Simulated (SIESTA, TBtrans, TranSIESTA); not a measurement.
# Green-function transport: Ga chain with one Ti atom in line

A study of how the conductance of Ga chain with one Ti atom in line changes with the level of theory. The current runs along the third cell vector; the first and last atoms are layers of the leads.

Main program and level: SIESTA 5.4.2, TranSIESTA 5.4.2 and TBtrans 5.4.2; PBE, numerical atomic orbitals (DZP), PseudoDojo norm-conserving files converted to PSML; other levels are named step by step, in the first sound run; inputs show where later runs differ.

### Step 1. The structure

The cell holds 11 atoms: 10 Ga and 1 Ti. Its edges and angles: a = 9.000 Å, b = 9.000 Å, c = 27.751 Å, α = 90.0°, β = 90.0°, γ = 90.0°. Regions: left electrode layer, 3 atoms (3 Ga); scattering region, 5 atoms (4 Ga and 1 Ti); right electrode layer, 3 atoms (3 Ga). Vacuum lies along a and b. The structure's axis is c.

Structure file:

```xyz
11
Lattice="9.0000 0.0000 0.0000 0.0000 9.0000 0.0000 0.0000 0.0000 27.7514" Properties=species:S:1:pos:R:3
Ga    4.5000    4.5000    1.2750
Ga    4.5000    4.5000    3.8250
Ga    4.5000    4.5000    6.3750
Ga    4.5000    4.5000    8.9250
Ga    4.5000    4.5000   11.4750
Ti    4.5000    4.5000   13.8757
Ga    4.5000    4.5000   16.2764
Ga    4.5000    4.5000   18.8264
Ga    4.5000    4.5000   21.3764
Ga    4.5000    4.5000   23.9264
Ga    4.5000    4.5000   26.4764
```

### Step 2. The electrode

The half-infinite leads enter through self-energies, which come from the Hamiltonian of one bulk principal layer. This run also gives the lead's Fermi level, to which the junction is matched.

File ELEC.fdf:

```
SystemLabel ELEC
NumberOfAtoms 3
NumberOfSpecies 2
%block ChemicalSpeciesLabel
  1 31 Ga
  2 22 Ti
%endblock ChemicalSpeciesLabel
LatticeConstant 1.0 Ang
%block LatticeVectors
  9.000000 0.000000 0.000000
  0.000000 9.000000 0.000000
  0.000000 0.000000 7.650000
%endblock LatticeVectors
AtomicCoordinatesFormat Ang
%block AtomicCoordinatesAndAtomicSpecies
  4.500000 4.500000 1.275000 1
  4.500000 4.500000 3.825000 1
  4.500000 4.500000 6.375000 1
%endblock AtomicCoordinatesAndAtomicSpecies
XC.Functional GGA
XC.Authors PBE
PAO.BasisSize DZP
PAO.EnergyShift 0.01 Ry
PAO.SplitNorm 0.15
Mesh.Cutoff 300 Ry
ElectronicTemperature 300 K
Spin non-polarized
MaxSCFIterations 200
SCF.MustConverge true
SCF.DM.Tolerance 0.0001
SCF.H.Tolerance 0.001 eV
SCF.Mixer.Method Pulay
SCF.Mixer.Weight 0.1
SCF.Mixer.History 10
WriteMullikenPop 1
%block kgrid.MonkhorstPack
  1 0 0 0.0
  0 1 0 0.0
  0 0 40 0.0
%endblock kgrid.MonkhorstPack
Diag.ParallelOverK true
TS.HS.Save true
TS.DE.Save true
```

Run with:

```
OMP_NUM_THREADS=1 mpirun -n 2 siesta ELEC.fdf > dzp.lead.out
```

The program printed:

```text
[set-up: chosen lines alone; mixer, timer, moment and ruler lines and repeats of a warning are left out throughout]
                           *  WELCOME TO SIESTA  *
reinit: Reading from file ELEC.fdf
reinit: System Label: ELEC
Semicore shell(s) with 10 electrons included in the valence for Ga
Semicore shell(s) with  8 electrons included in the valence for Ti
%block PAO.Basis                 # Define Basis set
# WARNING: This information might be incomplete!
Ga                    4                    # Species label, number of l-shells
 n=4   0   2                         # n, l, Nzeta
   5.761      4.135
   1.000      1.000
 n=4   1   2                         # n, l, Nzeta
   7.969      5.866
   1.000      1.000
 n=3   2   1                         # n, l, Nzeta
   3.094
   1.000
 n=4   2   1                         # n, l, Nzeta
   7.969
   1.000
Ti                    5                    # Species label, number of l-shells
 n=3   0   1                         # n, l, Nzeta
   2.839
   1.000
 n=4   0   2                         # n, l, Nzeta
   7.610      5.692
   1.000      1.000
 n=3   1   1                         # n, l, Nzeta
   3.183
   1.000
 n=4   1   1                         # n, l, Nzeta
   7.610
   1.000
 n=3   2   2                         # n, l, Nzeta
   5.233      3.462
   1.000      1.000
%endblock PAO.Basis
siesta: System type = chain
initatomlists: Number of atoms, orbitals, and projectors:      3    54    54
redata: Spin configuration                          = none
redata: Mesh Cutoff                                 =   300.0000 Ry
redata: Max. number of SCF Iter                     =      200
Total number of electrons:    39.000000
siesta: k-grid: Number of k-points = 21
Attempting to read DM from file... Failed...
InitMesh: MESH = 96 x 96 x 80 = 737280
InitMesh: Mesh cutoff (required, used) =   300.000   302.245 Ry
[...]
iscf     Eharris(eV)        E_KS(eV)     FreeEng(eV)     dDmax    Ef(eV) dHmax(eV)
   scf:    1    -6236.969934    -6234.989441    -6235.001449  0.976698 -3.295224  2.468413
   scf:    2    -6235.047462    -6235.018882    -6235.031231  0.011909 -3.356561  2.110267
   scf:    3    -6235.143799    -6235.088613    -6235.100225  0.050132 -3.668682  0.284994
   scf:    4    -6235.084853    -6235.087336    -6235.099805  0.015764 -3.747980  0.298254
   scf:    5    -6235.092391    -6235.090159    -6235.101731  0.008218 -3.664329  0.007830
   scf:    6    -6235.090208    -6235.090184    -6235.101730  0.000444 -3.661157  0.011490
   scf:    7    -6235.090128    -6235.090156    -6235.101733  0.000234 -3.664200  0.001255
   scf:    8    -6235.090154    -6235.090155    -6235.101733  0.000013 -3.664183  0.001002
   scf:    9    -6235.090147    -6235.090151    -6235.101733  0.000027 -3.664595  0.000148
SCF Convergence by DM+H criterion
max |DM_out - DM_in|         :     0.0000271221
max |H_out - H_in|      (eV) :     0.0001479006
SCF cycle converged after 9 iterations
[...]
siesta: E_KS(eV) =            -6235.0902
[...]
Max    0.001970    constrained
[...]
siesta: Final energy (eV):
siesta:  Band Struct. =    -608.479973
siesta:       Kinetic =    5138.671267
siesta:       Hartree =    4595.680279
siesta:         Edftu =       0.000000
siesta:       Eso     =       0.000000
siesta:    Ext. field =       0.000000
siesta:         Exch. =   -1618.750813
siesta:         Corr. =     -87.265366
siesta:     Bulk bias =       0.000000
siesta:   Exch.-corr. =   -1706.016179
siesta:  Ion-electron =  -13842.747372
siesta:       Ion-ion =    -420.678146
siesta:       Ekinion =       0.000000
siesta: D3 dispersion =       0.000000
siesta:         Total =   -6235.090151
siesta:         Fermi =      -3.664595
[...]
WARNING: BASIS_ENTHALPY and BASIS_HARRIS_ENTHALPY files are deprecated. They will be removed in future releases.
[...]
Mulliken Atomic Populations:
Atom #   charge [q] valence [e]  Species
     1     0.000003   12.999997  Ga
     2    -0.000005   13.000005  Ga
     3     0.000003   12.999997  Ga
--------------------
 Total    -0.000000
[...]
Job completed
Job completed
```

Elapsed: 6.8 s, on 2 MPI ranks of Arm Neoverse V2, shared host; peak memory 0.47 GiB.

This step gave:

```yaml
free_energy: -6235.1017 eV
fermi_energy: -3.665 eV
orbitals: 54
largest_coupling_past_the_next_principal_layer: 6.53e-11 eV
```

SIESTA lists orbital radii in bohr. The longest on the lead's atoms, 7.97 bohr, is 4.22 Å, so two such orbitals overlap up to 8.43 Å; the nearest atoms of layers two apart are 10.20 Å apart. The projectors of the pseudopotentials let the Hamiltonian reach a little farther than the overlap.

A principal layer may touch only the next one. The stored Hamiltonian's elements past the next layer are 6.5e-11 eV at most, small enough to leave out.

### Step 3. Self-consistent junction, 0 V, case PBE, DZP

This step: PBE, numerical atomic orbitals (DZP), PseudoDojo norm-conserving files converted to PSML; open system by non-equilibrium Green functions (TranSIESTA 5.4.2).

Now the junction itself. A periodic cycle gives a start, then the density is found from Green functions with open boundaries, summed on a complex contour that starts below the deepest valence shell.

File DEV.fdf:

```
SystemLabel DEV
NumberOfAtoms 11
NumberOfSpecies 2
%block ChemicalSpeciesLabel
  1 31 Ga
  2 22 Ti
%endblock ChemicalSpeciesLabel
LatticeConstant 1.0 Ang
%block LatticeVectors
  9.000000 0.000000 0.000000
  0.000000 9.000000 0.000000
  0.000000 0.000000 27.751400
%endblock LatticeVectors
AtomicCoordinatesFormat Ang
%block AtomicCoordinatesAndAtomicSpecies
  4.500000 4.500000 1.275000 1
  4.500000 4.500000 3.825000 1
  4.500000 4.500000 6.375000 1
  4.500000 4.500000 8.925000 1
  4.500000 4.500000 11.475000 1
  4.500000 4.500000 13.875700 2
  4.500000 4.500000 16.276400 1
  4.500000 4.500000 18.826400 1
  4.500000 4.500000 21.376400 1
  4.500000 4.500000 23.926400 1
  4.500000 4.500000 26.476400 1
%endblock AtomicCoordinatesAndAtomicSpecies
XC.Functional GGA
XC.Authors PBE
PAO.BasisSize DZP
PAO.EnergyShift 0.01 Ry
PAO.SplitNorm 0.15
Mesh.Cutoff 300 Ry
ElectronicTemperature 300 K
Spin non-polarized
MaxSCFIterations 200
SCF.MustConverge true
SCF.DM.Tolerance 0.002
SCF.H.Tolerance 0.03 eV
TS.SCF.DM.Tolerance 0.0001
TS.SCF.H.Tolerance 2.205e-04 Ry
SCF.Mixer.Method Pulay
SCF.Mixer.Weight 0.1
SCF.Mixer.History 10
WriteMullikenPop 1
%block kgrid.MonkhorstPack
  1 0 0 0.0
  0 1 0 0.0
  0 0 6 0.0
%endblock kgrid.MonkhorstPack
%block TS.Elecs
  Left
  Right
%endblock TS.Elecs
%block TS.Elec.Left
  HS ELEC.TSHS
  DM-init bulk
  chemical-potential Left
  semi-inf-direction -A3
  electrode-position 1
  bulk true
  Eta 0.0001 eV
  Out-of-core true
  tbt.Out-of-core false
%endblock TS.Elec.Left
%block TS.Elec.Right
  HS ELEC.TSHS
  DM-init bulk
  chemical-potential Right
  semi-inf-direction +A3
  electrode-position end -1
  bulk true
  Eta 0.0001 eV
  Out-of-core true
  tbt.Out-of-core false
%endblock TS.Elec.Right
%block TS.ChemPots
  Left
  Right
%endblock TS.ChemPots
%block TS.ChemPot.Left
  mu V/2
  contour.eq
    begin
      C-Left
      T-Left
    end
%endblock TS.ChemPot.Left
%block TS.Contour.C-Left
  part circle
  from -80.0 eV + V/2 to -10 kT + V/2
  points 40
  method g-legendre
%endblock TS.Contour.C-Left
%block TS.Contour.T-Left
  part tail
  from prev to inf
  points 10
  method g-fermi
%endblock TS.Contour.T-Left
%block TS.ChemPot.Right
  mu -V/2
  contour.eq
    begin
      C-Right
      T-Right
    end
%endblock TS.ChemPot.Right
%block TS.Contour.C-Right
  part circle
  from -80.0 eV - V/2 to -10 kT - V/2
  points 40
  method g-legendre
%endblock TS.Contour.C-Right
%block TS.Contour.T-Right
  part tail
  from prev to inf
  points 10
  method g-fermi
%endblock TS.Contour.T-Right
TS.Elecs.Neglect.Principal true
TS.Contours.Eq.Pole 2.5 eV
%block TS.Contours.nEq
  neq
%endblock TS.Contours.nEq
%block TS.Contour.nEq.neq
  part line
  from -|V|/2 - 5 kT to |V|/2 + 5 kT
  delta 0.02 eV
  method mid-rule
%endblock TS.Contour.nEq.neq
SaveElectrostaticPotential true
DM.UseSaveDM true
SolutionMethod transiesta
TS.Voltage 0 eV
TS.SCF.dQ.Converge false
TS.Contours.nEq.Eta 0.005 eV
```

Run with:

```
OMP_NUM_THREADS=1 mpirun -n 2 siesta DEV.fdf > dzp.scf0.out
```

The program printed:

```text
[set-up: chosen lines alone; mixer, timer, moment and ruler lines and repeats of a warning are left out throughout]
                           *  WELCOME TO SIESTA  *
reinit: Reading from file DEV.fdf
reinit: System Label: DEV
Semicore shell(s) with 10 electrons included in the valence for Ga
Semicore shell(s) with  8 electrons included in the valence for Ti
# WARNING: This information might be incomplete!
siesta: System type = chain
initatomlists: Number of atoms, orbitals, and projectors:     11   199   198
redata: Spin configuration                          = none
redata: Mesh Cutoff                                 =   300.0000 Ry
redata: Max. number of SCF Iter                     =      200
Total number of electrons:   142.000000
siesta: k-grid: Number of k-points = 4
ts: Voltage                                         =    0.0000 Volts
ts: Electronic temperature                          =  300.000000 K
ts: Solution method                                 =    BTD
ts:           >> Electrodes <<
ts: >> Left
ts:   Semi-infinite direction for electrode         = negative wrt. E3
ts:   Chemical shift                                =    0.000000 eV
ts:   Electronic temperature                        =  300.000000 K
ts:   Bulk H, S in electrode region                 =    T
ts: >> Right
ts:   Semi-infinite direction for electrode         = positive wrt. E3
ts:   Chemical shift                                =    0.000000 eV
ts:   Electronic temperature                        =  300.000000 K
ts:   Bulk H, S in electrode region                 =    T
ts:            >> Residual contour <<
ts:    Number of poles                              =   16
ts:          >> Equilibrium contour <<
 Left principal cell is extending out with 64 elements:
    Atom 3 connects with atom 1
    Orbital 52 connects with orbital 16
    Hamiltonian value: |H(52,124)|@R=2 =  0.653E-10 eV
    Overlap          :  S(52,124)|@R=2 =   0.00
 Right principal cell is extending out with 64 elements:
    Atom 1 connects with atom 3
    Orbital 16 connects with orbital 52
    Hamiltonian value: |H(16,214)|@R=-2 =  0.653E-10 eV
    Overlap          :  S(16,214)|@R=-2 =   0.00
Attempting to read DM, EDM from TSDE file... Failed...
Attempting to read DM from file... Failed...
transiesta: Initialization run using siesta
InitMesh: MESH = 96 x 96 x 300 = 2764800
InitMesh: Mesh cutoff (required, used) =   300.000   314.456 Ry
[...]
iscf     Eharris(eV)        E_KS(eV)     FreeEng(eV)     dDmax    Ef(eV) dHmax(eV)
   scf:    1   -22382.803468   -22388.300818   -22388.339036  1.793186 -3.276249 16.922137
   scf:    2   -22248.904963   -22351.715793   -22351.774992  1.482618 -3.540932 46.893161
   scf:    3   -22363.079641   -22390.026670   -22390.070401  1.443109 -3.286778 13.508532
   scf:    4   -22391.727946   -22391.100592   -22391.141618  0.063274 -3.352633 12.901708
   scf:    5   -22394.029121   -22392.764773   -22392.808615  0.052676 -3.426827  8.420872
   scf:    6   -22394.183974   -22393.744597   -22393.794984  0.068348 -3.596799  2.337215
   scf:    7   -22369.351589   -22386.132246   -22386.243090  0.579831 -3.756850 20.210171
   scf:    8   -22396.216413   -22392.398235   -22392.490918  0.283372 -3.730972  8.730385
   scf:    9   -22370.411534   -22383.439948   -22383.555381  0.379995 -3.804718 23.761809
   scf:   10   -22385.495632   -22392.996383   -22393.046476  0.679304 -3.696943  7.253860
   scf:   11   -22393.245365   -22393.125931   -22393.175910  0.004338 -3.697868  6.802192
   scf:   12   -22393.853842   -22393.526463   -22393.577477  0.028111 -3.710031  4.641661
   scf:   13   -22393.695767   -22393.614362   -22393.667279  0.006714 -3.717780  3.984815
   scf:   14   -22393.844395   -22393.738700   -22393.794950  0.013215 -3.724604  2.915549
   scf:   15   -22393.875554   -22393.817080   -22393.875286  0.011279 -3.717776  2.089897
   scf:   16   -22393.879897   -22393.851668   -22393.912844  0.014095 -3.720481  1.567429
   scf:   17   -22393.879269   -22393.866314   -22393.928652  0.006412 -3.721072  1.259895
   scf:   18   -22393.864545   -22393.887921   -22393.956486  0.037051 -3.724906  0.309661
   scf:   19   -22393.892005   -22393.890594   -22393.958184  0.006204 -3.724045  0.048498
   scf:   20   -22393.890572   -22393.890818   -22393.957973  0.002874 -3.723443  0.116239
   scf:   21   -22393.885728   -22393.889178   -22393.957496  0.007479 -3.724007  0.198423
   scf:   22   -22393.891175   -22393.890356   -22393.958161  0.003282 -3.723704  0.058266
   scf:   23   -22393.882041   -22393.888571   -22393.954458  0.011873 -3.722606  0.452098
   scf:   24   -22393.890904   -22393.890831   -22393.958020  0.008033 -3.723374  0.105155
[... further lines left out ...]
ts-q:    62.954    38.182     0.836    38.182     0.836 -0.192E+00
ts-scf:    6   -26399.914648   -26401.118847   -26401.118847  0.075964 -3.723513  2.951807
ts-q:    63.433    38.182     0.837    38.182     0.838  0.290E+00
ts-scf:    7   -26401.290820   -26402.147303   -26402.147303  0.216333 -3.723513  6.535707
ts-q:    63.210    38.182     0.838    38.182     0.837  0.670E-01
ts-scf:    8   -26401.610800   -26402.083373   -26402.083373  0.118308 -3.723513  1.722836
ts-q:    63.049    38.182     0.838    38.182     0.838 -0.937E-01
ts-scf:    9   -26400.722511   -26401.535108   -26401.535108  0.076832 -3.723513  1.664858
ts-q:    63.064    38.182     0.838    38.182     0.838 -0.773E-01
ts-scf:   10   -26401.755474   -26401.649128   -26401.649128  0.019255 -3.723513  0.865535
ts-q:    63.085    38.182     0.837    38.182     0.837 -0.579E-01
ts-scf:   11   -26401.764963   -26401.704733   -26401.704733  0.003543 -3.723513  0.689467
ts-q:    63.111    38.182     0.838    38.182     0.838 -0.313E-01
ts-scf:   12   -26401.918242   -26401.812339   -26401.812339  0.015311 -3.723513  0.055931
ts-q:    63.106    38.182     0.838    38.182     0.838 -0.370E-01
ts-scf:   13   -26401.772311   -26401.793011   -26401.793011  0.001333 -3.723513  0.126796
ts-q:    63.114    38.182     0.838    38.182     0.838 -0.286E-01
ts-scf:   14   -26401.855179   -26401.823475   -26401.823475  0.003709 -3.723513  0.037421
ts-q:    63.114    38.182     0.838    38.182     0.838 -0.288E-01
ts-scf:   15   -26401.821665   -26401.822596   -26401.822596  0.000125 -3.723513  0.032166
ts-q:    63.112    38.182     0.838    38.182     0.838 -0.304E-01
ts-scf:   16   -26401.810952   -26401.816952   -26401.816952  0.000810 -3.723513  0.000619
ts-q:    63.112    38.182     0.838    38.182     0.838 -0.304E-01
ts-scf:   17   -26401.817108   -26401.817028   -26401.817028  0.000017 -3.723513  0.000184
SCF Convergence by DM+H criterion
max |DM_out - DM_in|         :     0.0000172436
max |H_out - H_in|      (eV) :     0.0001839639
     Q(TS) - Q(dev)          :    -0.0304110660
SCF cycle converged after 17 iterations
[...]
siesta: E_KS(eV) =           -22393.9899
[...]
Max    1.079756    constrained
[...]
Max    1.079756    constrained
[...]
transiesta: Charge distribution, target =    142.00000
Total charge                  [Q]  :    141.96959
Device                        [D]  :     63.11212
Left                          [E1] :    38.18174
Left                 / device [C1] :     0.83786
Right                         [E2] :    38.18174
Right                / device [C2] :     0.83786
Other                         [O]  :      0.81826
Excess charge                [dQ]  : -3.04111E-02
[...]
siesta: Final energy (eV):
siesta:  Band Struct. =   -2396.538723
siesta:       Kinetic =   17781.365484
siesta:       Hartree =   16569.515270
siesta:         Edftu =       0.000000
siesta:       Eso     =       0.000000
siesta:    Ext. field =       0.000000
siesta:         Exch. =   -5618.271075
siesta:         Corr. =    -306.439736
siesta:     Bulk bias =       0.000000
siesta:   Exch.-corr. =   -5924.710811
siesta:  Ion-electron =  -49398.623581
siesta:       Ion-ion =   -1421.536264
siesta:       Ekinion =       0.000000
siesta: D3 dispersion =       0.000000
siesta:         Total =  -22393.989903
ts:         E-dN  =       0.000000
ts:     Band Stru =   -1182.792641
ts:       Kinetic =    7507.330959
ts:      Ion-elec =  -43132.416181
ts:         Total =  -26401.817028
siesta:         Fermi =      -3.723513
siesta: Atomic forces (eV/Ang):
siesta:      1   -0.000000   -0.000000    0.005997
siesta:      2   -0.000000   -0.000000   -0.020746
siesta:      3    0.000000   -0.000000    0.186906
siesta:      4   -0.000000    0.000000    0.087609
siesta:      5   -0.000000   -0.000000   -1.079755
siesta:      6    0.000000   -0.000000    0.000001
siesta:      7    0.000000   -0.000000    1.079756
siesta:      8   -0.000000    0.000000   -0.087608
siesta:      9    0.000000    0.000000   -0.186905
siesta:     10    0.000000    0.000000    0.020744
siesta:     11    0.000000   -0.000000   -0.005998
siesta: ----------------------------------------
siesta:    Tot    0.000000   -0.000000    0.000000
[...]
WARNING: BASIS_ENTHALPY and BASIS_HARRIS_ENTHALPY files are deprecated. They will be removed in future releases.
[...]
Mulliken Atomic Populations:
Atom #   charge [q] valence [e]  Species
     1     0.000001   12.999999  Ga
     2    -0.000223   13.000223  Ga
     3    -0.009579   13.009579  Ga
     4    -0.005426   13.005426  Ga
     5    -0.100478   13.100478  Ga
     6     0.261819   11.738181  Ti
     7    -0.100477   13.100477  Ga
     8    -0.005426   13.005426  Ga
     9    -0.009579   13.009579  Ga
    10    -0.000223   13.000223  Ga
    11     0.000001   12.999999  Ga
--------------------
 Total     0.030411
[...]
dhscf: Vacuum level (max, mean) =   -0.013781   -0.176311 eV
[...]
Job completed
Job completed
```

Run time: 72 s. Hardware: 2 MPI ranks; peak memory 0.84 GiB.

Numbers from this step:

* orbitals: 199
* excess charge of the open region: -0.0304 e

The open region is not held to a fixed charge; it ends 0.030 electron under neutrality, which can shift levels. The largest force on an atom between the electrode layers and over 3 Å from them is 1.1 eV/Å, so this geometry lies well off its minimum at this level.

[end of part 1 of 4]

[Logs are printed without paths, hosts, clocks, repeated set-up lines and the standing remarks that a program may print on its own settings, such as how far it seeks lower states.]

[Hosts, paths, dates, database ids (printed as entryN), source tags and the programs' standing remarks are cut or masked in the printed files.]

[The hand estimate by Mott's formula is printed only where it lies within 25 % of the full integral.]
